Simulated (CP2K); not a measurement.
# NEXAFS of methyl isothiocyanate from linear-response TDDFT

Where do the core excitations of methyl isothiocyanate lie (C K edge), and which settings decide that?

Method: linear-response TDDFT with core-valence separation, all-electron GAPW, in CP2K 2026.2.

Report form: the programs' logs are mostly left out.

### Step 1. The structure

Bond lengths: C1–N2 1.464 Å, N2–C3 1.174 Å, C3–S4 1.798 Å, C1–H5 1.096 Å, C1–H6 1.095 Å, C1–H7 1.096 Å. Angles: C1–N2–C3 114.2°, N2–C1–H5 111.6°, N2–C1–H6 109.0°, N2–C1–H7 111.6°, H5–C1–H6 107.6°, H5–C1–H7 109.2°, H6–C1–H7 107.6°, N2–C3–S4 180.0°.

### Step 2. Relaxing the start structure

The start structure is a rough guess, built from the bonding pattern.

File run.inp:

```
&GLOBAL
  PROJECT mol
  RUN_TYPE GEO_OPT
  PRINT_LEVEL LOW
  PREFERRED_DIAG_LIBRARY SCALAPACK
&END GLOBAL
&MOTION
  &GEO_OPT
    OPTIMIZER BFGS
    MAX_ITER 60
    MAX_FORCE 6.0E-4
    MAX_DR 6.0E-3
    RMS_DR 3.0E-3
  &END GEO_OPT
&END MOTION
&FORCE_EVAL
  &DFT
    BASIS_SET_FILE_NAME BASIS_MOLOPT_UZH
    POTENTIAL_FILE_NAME POTENTIAL_UZH
    CHARGE 0
    &MGRID
      CUTOFF 320
      REL_CUTOFF 40
    &END MGRID
    &SCF
      EPS_SCF 1.0E-6
      MAX_SCF 60
    &END SCF
    &XC
      &XC_FUNCTIONAL PBE
      &END XC_FUNCTIONAL
    &END XC
  &END DFT
  &SUBSYS
    &CELL
      ABC 12 12 12
      PERIODIC XYZ
    &END CELL
    &TOPOLOGY
      &CENTER_COORDINATES
      &END CENTER_COORDINATES
    &END TOPOLOGY
    &COORD
      C    -0.882200    0.014200    0.004200
      N     0.299100    0.877900    0.035400
      C     1.319000    0.297800    0.007000
      S     2.882300   -0.590000   -0.036500
      H    -0.922200   -0.581900   -0.915200
      H    -1.781200    0.638400    0.034000
      H    -0.914900   -0.656400    0.871100
    &END COORD
    &KIND C
      BASIS_SET TZV2P-MOLOPT-PBE-GTH-q4
      POTENTIAL GTH-PBE-q4
    &END KIND
    &KIND N
      BASIS_SET TZV2P-MOLOPT-PBE-GTH-q5
      POTENTIAL GTH-PBE-q5
    &END KIND
    &KIND S
      BASIS_SET TZV2P-MOLOPT-PBE-GTH-q6
      POTENTIAL GTH-PBE-q6
    &END KIND
    &KIND H
      BASIS_SET TZV2P-MOLOPT-PBE-GTH-q1
      POTENTIAL GTH-PBE-q1
    &END KIND
  &END SUBSYS
&END FORCE_EVAL
```

Command:

```console
> OMP_NUM_THREADS=2 cp2k.psmp -i run.inp -o run.out
```

The job ended after 3.4 min (2 threads of Arm Neoverse V2, shared host; peak memory 0.97 GiB).

The optimisation converged. Bond lengths (Å): C1–N2 1.427, N2–C3 1.201, C3–S4 1.584, C–H 1.097 to 1.100.

### Step 3. C K edge, PBEh(45%), aug-cc-pVDZ

One atom of each bonding pattern is excited: C1 (bonded to N and 3 H) and C3 (bonded to N and S).

File run.inp:

```
&GLOBAL
  PROJECT mol
  RUN_TYPE ENERGY
  PRINT_LEVEL LOW
  PREFERRED_DIAG_LIBRARY SCALAPACK
&END GLOBAL
&FORCE_EVAL
  &DFT
    BASIS_SET_FILE_NAME EMSL_BASIS_SETS
    POTENTIAL_FILE_NAME POTENTIAL
    AUTO_BASIS RI_XAS MEDIUM
    CHARGE 0
    &MGRID
      CUTOFF 300
      REL_CUTOFF 50
      NGRIDS 5
    &END MGRID
    &QS
      METHOD GAPW
    &END QS
    &POISSON
      PERIODIC NONE
      PSOLVER WAVELET
    &END POISSON
    &SCF
      SCF_GUESS ATOMIC
      EPS_SCF 1.0E-07
      MAX_SCF 60
    &END SCF
    &XC
      &XC_FUNCTIONAL
        &HYB_GGA_XC_PBEH
          _BETA 0.45
        &END HYB_GGA_XC_PBEH
      &END XC_FUNCTIONAL
      &HF
        FRACTION 0.45
        &MEMORY
          MAX_MEMORY 3000
        &END MEMORY
      &END HF
    &END XC
    &XAS_TDP
      &DONOR_STATES
        DEFINE_EXCITED BY_INDEX
        ATOM_LIST 1 3
        STATE_TYPES 1s 1s
        N_SEARCH 8
        LOCALIZE
      &END DONOR_STATES
      TAMM_DANCOFF T
      N_EXCITED 30
      GRID C 150 200
      &KERNEL
        RI_REGION 3
        &XC_FUNCTIONAL
          &HYB_GGA_XC_PBEH
            _BETA 0.45
          &END HYB_GGA_XC_PBEH
        &END XC_FUNCTIONAL
        &EXACT_EXCHANGE
          FRACTION 0.45
        &END EXACT_EXCHANGE
      &END KERNEL
    &END XAS_TDP
    &LOCALIZE
    &END LOCALIZE
  &END DFT
  &SUBSYS
    &CELL
      ABC 13 13 13
      PERIODIC NONE
    &END CELL
    &TOPOLOGY
      &CENTER_COORDINATES
      &END CENTER_COORDINATES
    &END TOPOLOGY
    &COORD
      C    -0.984924   -0.024201    0.004653
      N     0.375463    0.408215    0.015422
      C     1.544204    0.130458   -0.002544
      S     3.109377   -0.109808   -0.022142
      H    -1.201615   -0.589774   -0.913369
      H    -1.648932    0.847851    0.042748
      H    -1.193573   -0.662740    0.875233
    &END COORD
    &KIND C
      BASIS_SET aug-cc-pVDZ
      POTENTIAL ALL
    &END KIND
    &KIND N
      BASIS_SET aug-cc-pVDZ
      POTENTIAL ALL
    &END KIND
    &KIND S
      BASIS_SET aug-cc-pVDZ
      POTENTIAL ALL
    &END KIND
    &KIND H
      BASIS_SET aug-cc-pVDZ
      POTENTIAL ALL
    &END KIND
  &END SUBSYS
&END FORCE_EVAL
```

The job ended after 46 s (2 threads; peak memory 1.4 GiB; 75 s of CPU time).

123 basis functions. The leading line of an atom is its first one with 35 % of the strongest within 2.5 eV of its lowest line over the strength cut. The first lines with a strength over 0.0015, states within 0.01 eV together:

| atom | energy (eV) | states | strength, one atom |
| --- | --- | --- | --- |
| C1 (bonded to N and 3 H) | 284.60 | 1 | 0.0161 |
|  | 285.33 | 1 | 0.0160 |
|  | 285.44 | 1 | 0.0108 |
|  | 286.10 | 1 | 0.0261 |
|  | 286.53 | 1 | 0.0039 |
|  | 286.61 | 1 | 0.0140 |
|  | 287.75 | 1 | 0.0054 |
| C3 (bonded to N and S) | 283.05 | 1 | 0.0675 |
|  | 283.67 | 1 | 0.0666 |
|  | 287.94 | 1 | 0.0030 |
|  | 288.58 | 1 | 0.0074 |
|  | 290.78 | 1 | 0.0023 |
|  | 291.06 | 1 | 0.0034 |
|  | 291.94 | 1 | 0.0026 |

On this uncorrected scale the thresholds (GW2X ionisation energy less its shift, from the run below) lie at C1 287.8 and C3 289.3 eV; lines above them are discretised continuum.

Broadened with Gaussians of full width 0.5 eV, alike atoms added (oscillator strength per eV; rows of zeros left out):

| E (eV) | sum | C1 | C3 |
| --- | --- | --- | --- |
| 282.50 | 0.004 | 0.000 | 0.004 |
| 282.75 | 0.046 | 0.000 | 0.046 |
| 283.00 | 0.124 | 0.000 | 0.124 |
| 283.25 | 0.101 | 0.000 | 0.101 |
| 283.50 | 0.105 | 0.000 | 0.105 |
| 283.75 | 0.117 | 0.000 | 0.117 |
| 284.00 | 0.037 | 0.001 | 0.037 |
| 284.25 | 0.011 | 0.008 | 0.003 |
| 284.50 | 0.027 | 0.027 | 0.000 |
| 284.75 | 0.025 | 0.025 | 0.000 |
| 285.00 | 0.017 | 0.017 | 0.000 |
| 285.25 | 0.042 | 0.042 | 0.000 |
| 285.50 | 0.042 | 0.042 | 0.000 |
| 285.75 | 0.024 | 0.024 | 0.000 |
| 286.00 | 0.046 | 0.046 | 0.000 |
| 286.25 | 0.047 | 0.047 | 0.000 |
| 286.50 | 0.038 | 0.038 | 0.000 |
| 286.75 | 0.026 | 0.026 | 0.000 |
| 287.00 | 0.006 | 0.006 | 0.001 |
| 287.25 | 0.003 | 0.001 | 0.002 |
| 287.50 | 0.008 | 0.006 | 0.002 |
| 287.75 | 0.020 | 0.016 | 0.004 |
| 288.00 | 0.031 | 0.025 | 0.006 |
| 288.25 | 0.040 | 0.033 | 0.007 |
| 288.50 | 0.050 | 0.035 | 0.015 |
| 288.75 | 0.072 | 0.060 | 0.012 |
| 289.00 | 0.061 | 0.059 | 0.003 |
| 289.25 | 0.024 | 0.023 | 0.000 |
| 289.50 | 0.012 | 0.011 | 0.001 |
| 289.75 | 0.006 | 0.005 | 0.001 |
| 290.00 | 0.006 | 0.005 | 0.001 |
| 290.25 | 0.012 | 0.010 | 0.002 |
| 290.50 | 0.011 | 0.007 | 0.005 |
| 290.75 | 0.011 | 0.002 | 0.010 |
| 291.00 | 0.014 | 0.003 | 0.011 |
| 291.25 | 0.009 | 0.004 | 0.005 |
| 291.50 | 0.003 | 0.002 | 0.001 |
| 291.75 | 0.004 | 0.001 | 0.004 |
| 292.00 | 0.013 | 0.002 | 0.011 |
| 292.25 | 0.035 | 0.011 | 0.024 |
| 292.50 | 0.046 | 0.023 | 0.023 |
| 292.75 | 0.021 | 0.015 | 0.006 |
| 293.00 | 0.005 | 0.003 | 0.001 |
| 293.25 | 0.003 | 0.002 | 0.001 |
| 293.50 | 0.012 | 0.011 | 0.001 |
| 293.75 | 0.030 | 0.029 | 0.001 |
| 294.00 | 0.029 | 0.025 | 0.004 |

### Step 4. GW2X correction, C K edge

Changed: GW2X switched on. The orbitals of the earlier run with this functional and basis are copied in, so most of the SCF is skipped.

run.inp, as its differences from that of step 3:

```diff
@@ -25,3 +25,3 @@
     &SCF
-      SCF_GUESS ATOMIC
+      SCF_GUESS RESTART
       EPS_SCF 1.0E-07
@@ -64,2 +64,4 @@
       &END KERNEL
+      &GW2X
+      &END GW2X
     &END XAS_TDP
```

Run time: 16 s. Hardware: 2 threads; peak memory 1.4 GiB.

The closing ENERGY line (-529.452 Ha) differs from the SCF total energy (-530.701 Ha); it is printed after the GW2X step and isn't used here.

Against PBEh(45%) in aug-cc-pVDZ, the leading lines move by +6.43 eV (C1, to 291.03) and +5.56 eV (C3, to 288.61).

| atom | GW2X shift (eV) | core ionisation energy (eV) | leading line (eV) | term value (eV) |
| --- | --- | --- | --- | --- |
| C1 | 6.43 | 294.25 | 291.03 | 3.22 |
| C3 | 5.56 | 294.81 | 288.61 | 6.20 |

### Step 5. Another functional, C K edge

Changed: functional from PBEh(45%) to PBEh(60%).

run.inp, as its differences from that of step 3:

```diff
@@ -32,3 +32,3 @@
         &HYB_GGA_XC_PBEH
-          _BETA 0.45
+          _BETA 0.60
         &END HYB_GGA_XC_PBEH
@@ -36,3 +36,3 @@
       &HF
-        FRACTION 0.45
+        FRACTION 0.6
         &MEMORY
@@ -57,3 +57,3 @@
           &HYB_GGA_XC_PBEH
-            _BETA 0.45
+            _BETA 0.60
           &END HYB_GGA_XC_PBEH
@@ -61,3 +61,3 @@
         &EXACT_EXCHANGE
-          FRACTION 0.45
+          FRACTION 0.6
         &END EXACT_EXCHANGE
```

It took 48 s on 2 threads; peak memory 1.4 GiB.

Against PBEh(45%) in aug-cc-pVDZ, the leading lines move by +4.52 eV (C1, to 289.12) and +3.76 eV (C3, to 286.81); the strength of C1's goes from 0.0161 to 0.0379. The next line of C1 over the strength cut lies 0.83 eV higher, against 0.73.

### Step 6. Another basis, C K edge

Changed: basis from aug-cc-pVDZ to 6-31G*.

run.inp, as its differences from that of step 3:

```diff
@@ -87,3 +87,3 @@
     &KIND C
-      BASIS_SET aug-cc-pVDZ
+      BASIS_SET 6-31G*
       POTENTIAL ALL
@@ -91,3 +91,3 @@
     &KIND N
-      BASIS_SET aug-cc-pVDZ
+      BASIS_SET 6-31G*
       POTENTIAL ALL
@@ -95,3 +95,3 @@
     &KIND S
-      BASIS_SET aug-cc-pVDZ
+      BASIS_SET 6-31G*
       POTENTIAL ALL
@@ -99,3 +99,3 @@
     &KIND H
-      BASIS_SET aug-cc-pVDZ
+      BASIS_SET 6-31G*
       POTENTIAL ALL
```

The job ended after 34 s (2 threads; peak memory 1.2 GiB).

Against PBEh(45%) in aug-cc-pVDZ, the leading lines move by -0.01 eV (C1, to 284.59) and +0.02 eV (C3, to 283.07); the strength of C1's goes from 0.0161 to 0.0233. The next line of C1 over the strength cut lies 0.88 eV higher, against 0.73.

| atom | energy (eV) | states | strength, one atom |
| --- | --- | --- | --- |
| C1 (bonded to N and 3 H) | 284.59 | 1 | 0.0233 |
|  | 285.47 | 1 | 0.0081 |
|  | 286.44 | 1 | 0.0290 |
|  | 286.99 | 1 | 0.0364 |
| C3 (bonded to N and S) | 283.07 | 1 | 0.0673 |
|  | 283.68 | 1 | 0.0661 |
|  | 288.17 | 1 | 0.0069 |
|  | 289.97 | 1 | 0.0062 |

### Step 7. A changed run, C K edge

In this try the input is made faulty on purpose, to show what that does.

run.inp, as its differences from that of step 3:

```diff
@@ -13,3 +13,3 @@
     &MGRID
-      CUTOFF 300
+      CUTOFF 60
       REL_CUTOFF 50
```

The job ended after 18 s (2 threads; peak memory 0.79 GiB; 31 s of CPU time).

The input has a fault: the plane-wave cutoff is far too low. Against PBEh(45%) in aug-cc-pVDZ, the leading lines move by -5.09 eV (C1, to 279.51) and +10.28 eV (C3, to 293.33); the strength of C1's goes from 0.0161 to 0.0180. The next line of C1 over the strength cut lies 1.02 eV higher, against 0.73.

| atom | energy (eV) | states | strength, one atom |
| --- | --- | --- | --- |
| C1 (bonded to N and 3 H) | 279.51 | 1 | 0.0180 |
|  | 280.53 | 1 | 0.0135 |
|  | 280.65 | 1 | 0.0059 |
|  | 281.28 | 1 | 0.0276 |
| C3 (bonded to N and S) | 293.33 | 1 | 0.0685 |
|  | 294.58 | 1 | 0.0629 |
|  | 298.04 | 1 | 0.0022 |
|  | 298.66 | 1 | 0.0045 |

### Step 8. The C K edge level by level

| level | exact exchange (%) | C1 (eV) | C3 (eV) |
| --- | --- | --- | --- |
| PBEh(45%) | 45 | 284.60 | 283.05 |
| PBEh(60%) | 60 | 289.12 | 286.81 |
| PBEh(45%) + GW2X | 45 | 291.03 | 288.61 |

Leading lines.

### Step 9. Summary of results

```json
{
  "C 1s ionisation energy, PBEh(45%) + GW2X": "C1 294.25 and C3 294.81 eV",
  "C K edge, leading lines, PBEh(45%) + GW2X": "C1 291.03 eV and C3 288.61 eV"
}
```

In words: At the C K edge the leading line of C1 moves from 284.6 eV (PBEh(45%)) to 289.1 eV (PBEh(60%)); with GW2X it lies at 291.0 eV (PBEh(45%)). At PBEh(45%) + GW2X the leading lines run from C3 (bonded to N and S) to C1 (bonded to N and 3 H) over 2.42 eV. Runs at the S K edge aren't shown: these contracted bases don't describe a second-row 1s level, and GW2X moved it by tens of eV. Lines are vertical, at one geometry, with no vibrational structure. GW2X ionisation energies and lines can be off by 1 to 2 eV either way, and a good line position may hide errors that cancel. These values hold no scalar relativity, about 0.1 eV for C 1s. Rydberg lines, and the discretised continuum above threshold, depend on the basis and the box.

[Logs are printed without paths, hosts, clocks, repeated set-up lines and the standing remarks that a program may print on its own settings, such as how far it seeks lower states.]

[Hosts, paths, dates, database ids (printed as entryN), source tags and the programs' standing remarks are cut or masked in the printed files.]
